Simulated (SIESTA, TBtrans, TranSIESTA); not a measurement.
# Transport through K chain with one bond drawn out by 0.3 Å, first of a series, part 4 of 5

How does the conductance change along a series of junctions, the first being K chain with one bond drawn out by 0.3 Å? The current runs along the third cell vector; the first and last atoms are layers of the leads.

SIESTA 5.4.2, TranSIESTA 5.4.2 and TBtrans 5.4.2; LDA, numerical atomic orbitals (DZP), PseudoDojo norm-conserving files converted to PSML; Green functions with half-infinite leads (the session's first sound run).

So far, transmission at the Fermi level: step 4 (T(E) at 0 V, case stretch 0.3 Å) 0.993; step 6 (bias 0.5 V) 0.978; step 10 (another cell, case stretch 0.7 Å, bias 0.5 V) 0.945; step 13 (another cell, case stretch 1.2 Å, bias 0.5 V) 0.842.

## 14. Transmission at zero bias, box 9 × 9 × 34.6 Å, case stretch 1.8 Å

Level of this step: LDA, numerical atomic orbitals (DZP), PseudoDojo norm-conserving files converted to PSML; open system by non-equilibrium Green functions (TBtrans).

Changed here: stretch 1.8 Å. The self-consistent run for this step, of the same form as before, is left out; it ended after 19 cycles with 7.9e-4 electron out of balance.

File TBT.fdf:

```
TS.Voltage 0 eV
%block TBT.k
  1 0 0 0.0
  0 1 0 0.0
  0 0 1 0.0
%endblock TBT.k
%block TBT.Contour.line
  from -2.0125 eV to 2.0125 eV
  delta 0.025 eV
  method mid-rule
%endblock TBT.Contour.line
TBT.T.Bulk true
TBT.DOS.Gf true
TBT.T.Eig 3
TBT.Elecs.Eta 0.0001 eV
TBT.DOS.A true
TBT.Current.Orb true
%include DEV.fdf
```

Command:

```bash
> OMP_NUM_THREADS=1 mpirun -n 4 tbtrans TBT.fdf > s3.tbt0.out
```

The program printed:

```text
[set-up: chosen lines alone; mixer, timer, moment and ruler lines and repeats of a warning are left out throughout]
                           *  WELCOME TO TBtrans  *
reinit: Reading from file TBT.fdf
reinit: System Label: DEV
tbt: Number of transport k-points = 1
tbt: Electronic temperature (reference)             =  300.0000 K
tbt: No applied bias
tbt:           >> Electrodes <<
tbt: >> Left
tbt:   Chemical shift                               =    0.000000 eV
tbt:   Electronic temperature                       =  300.000000 K
[...]
tbt:   Chemical shift                               =    0.000000 eV
tbt:   Electronic temperature                       =  300.000000 K
tbt:   Electrode self-energy imaginary Eta          =  0.1000E-03 eV
ts:              >> TBtrans contour <<
 Left principal cell is perfect!
 Right principal cell is perfect!
Region (4): [A]-device
  [ 3 -- 6 ]
  [ 1 -- 2 ]
  [ 3 -- 4 ]
  [ 7 -- 8 ]
  [ 5 -- 6 ]
Region (3): [TRI] device region
tbt: [memory] sum of electrode and sparse: 153.008 kB
tbt: Estimated file size of DEV.TBT.nc: 0.979 MB
[...]
Currents (ensure entire Fermi function window):
Left -> Right, V [V] / I [A]:  0.00000     V /  0.00000     A
Left -> Right, V [V] / P [W]:  0.00000     V /  0.00000     W
```

Elapsed: 0.63 s, on 4 MPI ranks of Arm Neoverse V2, shared host; peak memory 0.21 GiB.

The conductance is 0.687 G0, 31 % under that of the case stretch 0.3 Å. At the Fermi level one eigenchannel carries it, with T = 0.69. By hand: Mott's formula S = −(π²k²T/3e) d ln T/dE has the factor 7.33 µV/K × eV at 300 K; T(−0.05 eV) = 0.6758 and T(+0.05 eV) = 0.6978 give a slope of 0.321 per eV and S ≈ -2.35 µV/K, against -2.48 from the full integral.

## 15. Self-consistent junction under bias, box 9 × 9 × 34.6 Å, case stretch 1.8 Å, bias 0.5 V

This step: LDA, numerical atomic orbitals (DZP), PseudoDojo norm-conserving files converted to PSML; open system by non-equilibrium Green functions (TranSIESTA 5.4.2).

At this level the bias starts from its own zero-bias density: 0.5 V.

File DEV.fdf:

```
SystemLabel DEV
NumberOfAtoms 8
NumberOfSpecies 1
%block ChemicalSpeciesLabel
  1 19 K
%endblock ChemicalSpeciesLabel
LatticeConstant 1.0 Ang
%block LatticeVectors
  9.000000 0.000000 0.000000
  0.000000 9.000000 0.000000
  0.000000 0.000000 34.600000
%endblock LatticeVectors
AtomicCoordinatesFormat Ang
%block AtomicCoordinatesAndAtomicSpecies
  4.500000 4.500000 2.050000 1
  4.500000 4.500000 6.150000 1
  4.500000 4.500000 10.250000 1
  4.500000 4.500000 14.350000 1
  4.500000 4.500000 20.250000 1
  4.500000 4.500000 24.350000 1
  4.500000 4.500000 28.450000 1
  4.500000 4.500000 32.550000 1
%endblock AtomicCoordinatesAndAtomicSpecies
XC.Functional LDA
XC.Authors PW92
PAO.BasisSize DZP
PAO.EnergyShift 0.01 Ry
PAO.SplitNorm 0.15
Mesh.Cutoff 300 Ry
ElectronicTemperature 300 K
Spin non-polarized
MaxSCFIterations 120
SCF.MustConverge true
SCF.DM.Tolerance 0.002
SCF.H.Tolerance 0.03 eV
TS.SCF.DM.Tolerance 0.0001
TS.SCF.H.Tolerance 3.675e-04 Ry
SCF.Mixer.Method Pulay
SCF.Mixer.Weight 0.1
SCF.Mixer.History 4
WriteMullikenPop 1
%block kgrid.MonkhorstPack
  1 0 0 0.0
  0 1 0 0.0
  0 0 5 0.0
%endblock kgrid.MonkhorstPack
%block TS.Elecs
  Left
  Right
%endblock TS.Elecs
%block TS.Elec.Left
  HS ELEC.TSHS
  DM-init bulk
  chemical-potential Left
  semi-inf-direction -A3
  electrode-position 1
  bulk true
  Eta 0.0001 eV
  Out-of-core true
  tbt.Out-of-core false
%endblock TS.Elec.Left
%block TS.Elec.Right
  HS ELEC.TSHS
  DM-init bulk
  chemical-potential Right
  semi-inf-direction +A3
  electrode-position end -1
  bulk true
  Eta 0.0001 eV
  Out-of-core true
  tbt.Out-of-core false
%endblock TS.Elec.Right
%block TS.ChemPots
  Left
  Right
%endblock TS.ChemPots
%block TS.ChemPot.Left
  mu V/2
  contour.eq
    begin
      C-Left
      T-Left
    end
%endblock TS.ChemPot.Left
%block TS.Contour.C-Left
  part circle
  from -60.0 eV + V/2 to -10 kT + V/2
  points 40
  method g-legendre
%endblock TS.Contour.C-Left
%block TS.Contour.T-Left
  part tail
  from prev to inf
  points 10
  method g-fermi
%endblock TS.Contour.T-Left
%block TS.ChemPot.Right
  mu -V/2
  contour.eq
    begin
      C-Right
      T-Right
    end
%endblock TS.ChemPot.Right
%block TS.Contour.C-Right
  part circle
  from -60.0 eV - V/2 to -10 kT - V/2
  points 40
  method g-legendre
%endblock TS.Contour.C-Right
%block TS.Contour.T-Right
  part tail
  from prev to inf
  points 10
  method g-fermi
%endblock TS.Contour.T-Right
TS.Elecs.Neglect.Principal true
TS.Contours.Eq.Pole 2.5 eV
%block TS.Contours.nEq
  neq
%endblock TS.Contours.nEq
%block TS.Contour.nEq.neq
  part line
  from -|V|/2 - 5 kT to |V|/2 + 5 kT
  delta 0.02 eV
  method mid-rule
%endblock TS.Contour.nEq.neq
SaveElectrostaticPotential true
DM.UseSaveDM true
SolutionMethod transiesta
TS.Voltage 0.5 eV
TS.SCF.dQ.Converge false
TS.Contours.nEq.Eta 0.005 eV
```

Command:

```bash
> OMP_NUM_THREADS=1 mpirun -n 4 siesta DEV.fdf > s3.scf0.5.out
```

The program printed:

```text
[...]
initatomlists: Number of atoms, orbitals, and projectors:      8    72   144
siesta: k-grid: Number of k-points = 3
ts: Voltage                                         =    0.5000 Volts
Attempting to read DM, EDM from TSDE file... Succeeded...
InitMesh: MESH = 96 x 96 x 384 = 3538944
[...]
iscf     Eharris(eV)        E_KS(eV)     FreeEng(eV)     dDmax    Ef(eV) dHmax(eV)
[...]
ts-scf:    6    -8082.039508    -8082.023234    -8082.023234  0.005434 -2.428346  0.035969
ts-q:    35.770    17.735     0.242    17.735     0.241 -0.117E-01
[...]
ts-q:    35.771    17.735     0.241    17.735     0.244 -0.913E-02
ts-scf:    9    -8082.035957    -8082.036550    -8082.036550  0.000070 -2.428346  0.004717
[...]
SCF Convergence by DM+H criterion
max |DM_out - DM_in|         :     0.0000697974
max |H_out - H_in|      (eV) :     0.0047166512
     Q(TS) - Q(dev)          :    -0.0091271768
SCF cycle converged after 9 iterations
Total charge                  [Q]  :     71.99087
Excess charge                [dQ]  : -9.12718E-03
siesta:         Total =   -6502.303378
siesta:         Fermi =      -2.428346
dhscf: Vacuum level (max, mean) =    0.185250   -0.099883 eV
Job completed
```

Elapsed: 6.3 s, on 4 MPI ranks; peak memory 1.1 GiB.

The open region is not held to a fixed charge; it ends 0.0091 electron under neutrality, which is small. Over a third of the bias falls in the electrode layers or within 2 Å of them; a longer scattering region was not tried.

## 16. Transmission and current under bias, box 9 × 9 × 34.6 Å, case stretch 1.8 Å, bias 0.5 V

This step: LDA, numerical atomic orbitals (DZP), PseudoDojo norm-conserving files converted to PSML; open system by non-equilibrium Green functions (TBtrans 5.4.2).

Edit TBT.fdf of step 14 so:

```diff
@@ -1,2 +1,2 @@
-TS.Voltage 0 eV
+TS.Voltage 0.5 eV
 %block TBT.k
```

Command:

```bash
> OMP_NUM_THREADS=1 mpirun -n 4 tbtrans TBT.fdf > s3.tbt0.5.out
```

The program printed:

```text
[set-up: chosen lines alone; mixer, timer, moment and ruler lines and repeats of a warning are left out throughout]
                           *  WELCOME TO TBtrans  *
reinit: Reading from file TBT.fdf
reinit: System Label: DEV
tbt: Number of transport k-points = 1
tbt: Electronic temperature (reference)             =  300.0000 K
tbt: Voltage                                        =    0.5000 Volts
tbt:           >> Electrodes <<
tbt: >> Left
tbt:   Chemical shift                               =    0.250000 eV
tbt:   Electronic temperature                       =  300.000000 K
[...]
tbt:   Chemical shift                               =   -0.250000 eV
tbt:   Electronic temperature                       =  300.000000 K
tbt:   Electrode self-energy imaginary Eta          =  0.1000E-03 eV
ts:              >> TBtrans contour <<
 Left principal cell is perfect!
 Right principal cell is perfect!
Region (4): [A]-device
  [ 3 -- 6 ]
  [ 1 -- 2 ]
  [ 3 -- 4 ]
  [ 7 -- 8 ]
  [ 5 -- 6 ]
Region (3): [TRI] device region
tbt: [memory] sum of electrode and sparse: 153.008 kB
tbt: Estimated file size of DEV.TBT.nc: 0.979 MB
[...]
Currents (ensure entire Fermi function window):
Left -> Right, V [V] / I [A]: 0.500000     V / 0.121338E-04 A
Left -> Right, V [V] / P [W]: 0.500000     V / -.279715E-05 W
```

Run time: 0.63 s. Hardware: 4 MPI ranks; peak memory 0.21 GiB.

The current is 24.3 μA for both spins, so I/V is 0.626 G0. TBtrans prints one spin, half of that. By hand: Landauer's sum over the window from -0.25 to 0.25 eV: T at five even points is 0.489, 0.555, 0.635, 0.701, 0.738, Simpson's rule gives a mean of 0.627, and I ≈ 77.48 µS × 0.627 × 0.5 V = 24.3 μA, with sharp Fermi edges.

## 17. T(E) at 0 V, box 9 × 9 × 35.3 Å, case stretch 2.5 Å

Changed here: stretch 2.5 Å. The self-consistent run for this step, of the same form as before, is left out; it ended after 18 cycles with 0.0024 electron out of balance.

Edit TBT.fdf of step 16 so:

```diff
@@ -1,2 +1,2 @@
-TS.Voltage 0.5 eV
+TS.Voltage 0 eV
 %block TBT.k
```

Command:

```bash
> OMP_NUM_THREADS=1 mpirun -n 4 tbtrans TBT.fdf > s4.tbt0.out
```

The program printed:

```text
[set-up: chosen lines alone; mixer, timer, moment and ruler lines and repeats of a warning are left out throughout]
                           *  WELCOME TO TBtrans  *
reinit: Reading from file TBT.fdf
reinit: System Label: DEV
tbt: Number of transport k-points = 1
tbt: Electronic temperature (reference)             =  300.0000 K
tbt: No applied bias
tbt:           >> Electrodes <<
tbt: >> Left
tbt:   Chemical shift                               =    0.000000 eV
tbt:   Electronic temperature                       =  300.000000 K
[...]
tbt:   Chemical shift                               =    0.000000 eV
tbt:   Electronic temperature                       =  300.000000 K
tbt:   Electrode self-energy imaginary Eta          =  0.1000E-03 eV
ts:              >> TBtrans contour <<
 Left principal cell is perfect!
 Right principal cell is perfect!
Region (4): [A]-device
  [ 3 -- 6 ]
  [ 1 -- 2 ]
  [ 3 -- 4 ]
  [ 7 -- 8 ]
  [ 5 -- 6 ]
Region (4): [TRI] device region
tbt: [memory] sum of electrode and sparse: 148.336 kB
tbt: Estimated file size of DEV.TBT.nc: 944.297 kB
[...]
Currents (ensure entire Fermi function window):
Left -> Right, V [V] / I [A]:  0.00000     V /  0.00000     A
Left -> Right, V [V] / P [W]:  0.00000     V /  0.00000     W
```

It took 0.63 s on 4 MPI ranks; peak memory 0.21 GiB.

The conductance is 0.423 G0, 0.43 times that of the case stretch 0.3 Å. At the Fermi level one eigenchannel carries it, with T = 0.43.

## 18. Self-consistent junction under bias, box 9 × 9 × 35.3 Å, case stretch 2.5 Å, bias 0.5 V

This step: LDA, numerical atomic orbitals (DZP), PseudoDojo norm-conserving files converted to PSML; open system by non-equilibrium Green functions (TranSIESTA 5.4.2).

At this level the bias starts from its own zero-bias density: 0.5 V.

Edit DEV.fdf of step 15 so:

```diff
@@ -10,3 +10,3 @@
   0.000000 9.000000 0.000000
-  0.000000 0.000000 34.600000
+  0.000000 0.000000 35.300000
 %endblock LatticeVectors
@@ -18,6 +18,6 @@
   4.500000 4.500000 14.350000 1
-  4.500000 4.500000 20.250000 1
-  4.500000 4.500000 24.350000 1
-  4.500000 4.500000 28.450000 1
-  4.500000 4.500000 32.550000 1
+  4.500000 4.500000 20.950000 1
+  4.500000 4.500000 25.050000 1
+  4.500000 4.500000 29.150000 1
+  4.500000 4.500000 33.250000 1
 %endblock AtomicCoordinatesAndAtomicSpecies
```

Command:

```bash
> OMP_NUM_THREADS=1 mpirun -n 4 siesta DEV.fdf > s4.scf0.5.out
```

The program printed:

```text
[...]
initatomlists: Number of atoms, orbitals, and projectors:      8    72   144
siesta: k-grid: Number of k-points = 3
ts: Voltage                                         =    0.5000 Volts
Attempting to read DM, EDM from TSDE file... Succeeded...
InitMesh: MESH = 96 x 96 x 384 = 3538944
[...]
iscf     Eharris(eV)        E_KS(eV)     FreeEng(eV)     dDmax    Ef(eV) dHmax(eV)
[...]
ts-scf:   12    -8082.019599    -8082.021005    -8082.021005  0.000229 -2.420907  0.001566
ts-q:    35.774    17.735     0.246    17.735     0.238 -0.694E-02
[...]
ts-q:    35.774    17.735     0.246    17.735     0.238 -0.700E-02
ts-scf:   15    -8082.019704    -8082.019881    -8082.019881  0.000031 -2.420907  0.000369
[...]
SCF Convergence by DM+H criterion
max |DM_out - DM_in|         :     0.0000313533
max |H_out - H_in|      (eV) :     0.0003688383
     Q(TS) - Q(dev)          :    -0.0069990284
SCF cycle converged after 15 iterations
Total charge                  [Q]  :     71.99300
Excess charge                [dQ]  : -6.99903E-03
siesta:         Total =   -6502.286709
siesta:         Fermi =      -2.420907
dhscf: Vacuum level (max, mean) =    0.185237   -0.120324 eV
Job completed
```

Elapsed: 8.4 s, on 4 MPI ranks; peak memory 1.1 GiB.

The open region is not held to a fixed charge; it ends 0.007 electron under neutrality, which is small. Over a third of the bias falls in the electrode layers or within 2 Å of them; a longer scattering region was not tried.

## 19. Transmission and current under bias, box 9 × 9 × 35.3 Å, case stretch 2.5 Å, bias 0.5 V

This step: LDA, numerical atomic orbitals (DZP), PseudoDojo norm-conserving files converted to PSML; open system by non-equilibrium Green functions (TBtrans 5.4.2).

Edit TBT.fdf of step 17 so:

```diff
@@ -1,2 +1,2 @@
-TS.Voltage 0 eV
+TS.Voltage 0.5 eV
 %block TBT.k
```

Command:

```bash
> OMP_NUM_THREADS=1 mpirun -n 4 tbtrans TBT.fdf > s4.tbt0.5.out
```

The program printed:

```text
[set-up: chosen lines alone; mixer, timer, moment and ruler lines and repeats of a warning are left out throughout]
                           *  WELCOME TO TBtrans  *
reinit: Reading from file TBT.fdf
reinit: System Label: DEV
tbt: Number of transport k-points = 1
tbt: Electronic temperature (reference)             =  300.0000 K
tbt: Voltage                                        =    0.5000 Volts
tbt:           >> Electrodes <<
tbt: >> Left
tbt:   Chemical shift                               =    0.250000 eV
tbt:   Electronic temperature                       =  300.000000 K
[...]
tbt:   Chemical shift                               =   -0.250000 eV
tbt:   Electronic temperature                       =  300.000000 K
tbt:   Electrode self-energy imaginary Eta          =  0.1000E-03 eV
ts:              >> TBtrans contour <<
 Left principal cell is perfect!
 Right principal cell is perfect!
Region (4): [A]-device
  [ 3 -- 6 ]
  [ 1 -- 2 ]
  [ 3 -- 4 ]
  [ 7 -- 8 ]
  [ 5 -- 6 ]
Region (4): [TRI] device region
tbt: [memory] sum of electrode and sparse: 148.336 kB
tbt: Estimated file size of DEV.TBT.nc: 944.297 kB
[...]
Currents (ensure entire Fermi function window):
Left -> Right, V [V] / I [A]: 0.500000     V / 0.698298E-05 A
Left -> Right, V [V] / P [W]: 0.500000     V / -.155337E-05 W
```

The job ended after 0.63 s (4 MPI ranks; peak memory 0.22 GiB).

The current is 14.0 μA for both spins, so I/V is 0.361 G0. TBtrans prints one spin, half of that. By hand: Landauer's sum over the window from -0.25 to 0.25 eV: T at five even points is 0.254, 0.301, 0.364, 0.421, 0.458, Simpson's rule gives a mean of 0.361, and I ≈ 77.48 µS × 0.361 × 0.5 V = 14.0 μA, with sharp Fermi edges.

## 20. T(E) at 0 V, box 9 × 9 × 36 Å, case stretch 3.2 Å

Changed here: stretch 3.2 Å. The self-consistent run for this step, of the same form as before, is left out; it ended after 20 cycles with 0.0029 electron out of balance.

Edit TBT.fdf of step 19 so:

```diff
@@ -1,2 +1,2 @@
-TS.Voltage 0.5 eV
+TS.Voltage 0 eV
 %block TBT.k
```

Command:

```bash
> OMP_NUM_THREADS=1 mpirun -n 4 tbtrans TBT.fdf > s5.tbt0.out
```

The program printed:

```text
[set-up: chosen lines alone; mixer, timer, moment and ruler lines and repeats of a warning are left out throughout]
                           *  WELCOME TO TBtrans  *
reinit: Reading from file TBT.fdf
reinit: System Label: DEV
tbt: Number of transport k-points = 1
tbt: Electronic temperature (reference)             =  300.0000 K
tbt: No applied bias
tbt:           >> Electrodes <<
tbt: >> Left
tbt:   Chemical shift                               =    0.000000 eV
tbt:   Electronic temperature                       =  300.000000 K
[...]
tbt:   Chemical shift                               =    0.000000 eV
tbt:   Electronic temperature                       =  300.000000 K
tbt:   Electrode self-energy imaginary Eta          =  0.1000E-03 eV
ts:              >> TBtrans contour <<
 Left principal cell is perfect!
 Right principal cell is perfect!
Region (4): [A]-device
  [ 3 -- 6 ]
  [ 1 -- 2 ]
  [ 3 -- 4 ]
  [ 7 -- 8 ]
  [ 5 -- 6 ]
Region (4): [TRI] device region
tbt: [memory] sum of electrode and sparse: 147.523 kB
tbt: Estimated file size of DEV.TBT.nc: 934.172 kB
[...]
Currents (ensure entire Fermi function window):
Left -> Right, V [V] / I [A]:  0.00000     V /  0.00000     A
Left -> Right, V [V] / P [W]:  0.00000     V /  0.00000     W
```

The job ended after 0.63 s (4 MPI ranks; peak memory 0.22 GiB).

The conductance is 0.182 G0, 0.18 times that of the case stretch 0.3 Å. At the Fermi level one eigenchannel carries it, with T = 0.18. The thermopower is negative, since T(E) rises through the Fermi level.

## 21. Comparing the runs

Results by setting:

```
         case  conductance (G₀)  thermopower (μV/K)
stretch 0.3 Å            0.9931            -0.07709
stretch 0.7 Å            0.9583             -0.4127
stretch 1.2 Å            0.8659              -1.195
stretch 1.8 Å            0.6870              -2.477
stretch 2.5 Å            0.4230              -3.925
stretch 3.2 Å            0.1824              -5.127
```

The runs together. The transmission by energy, zero at the Fermi level:

```
energy (eV)  stretch 0.3 Å  stretch 0.7 Å  stretch 1.2 Å  stretch 1.8 Å  stretch 2.5 Å  stretch 3.2 Å
    -2.0000              0              0              0              0              0              0
    -1.7500              0              0              0              0              0              0
    -1.5000              0              0              0              0              0              0
    -1.2500              0              0              0              0              0              0
    -1.0000              0              0              0              0              0              0
    -0.7500              0              0              0              0              0              0
    -0.5000          0.953          0.766          0.470          0.220         0.0799         0.0237
    -0.2500          0.988          0.929          0.787          0.556          0.293          0.110
     0.0000          0.993          0.959          0.867          0.689          0.425          0.184
     0.2500          0.995          0.966          0.885          0.714          0.442          0.190
     0.5000          0.996          0.972          0.899          0.736          0.459          0.196
     0.7500          0.997          0.981          0.926          0.790          0.521          0.232
     1.0000          0.999          0.991          0.962          0.872          0.637          0.313
     1.2500          1.000          0.999          0.993          0.958          0.798          0.456
     1.3750          1.000          0.999          1.000          0.991          0.891          0.566
     1.4500          0.999          0.995          0.995          1.000          0.949          0.657
     1.5000          0.997          0.988          0.981          0.992          0.983          0.736
     1.6500           2.42           1.35          0.730          0.462          0.430          0.764
     1.7500           1.90           1.54           1.04          0.583          0.243         0.0732
     1.9500           1.96           1.79           1.60          0.916          0.398          0.112
     2.0000           1.97           1.81           1.46          0.943          0.406          0.111
```

(Part 4 of 5 ends here.)

[Logs are printed without paths, hosts, clocks, repeated set-up lines and the standing remarks that a program may print on its own settings, such as how far it seeks lower states.]

[Hosts, paths, dates, database ids (printed as entryN), source tags and the programs' standing remarks are cut or masked in the printed files.]

[The hand estimate by Mott's formula is printed only where it lies within 25 % of the full integral.]
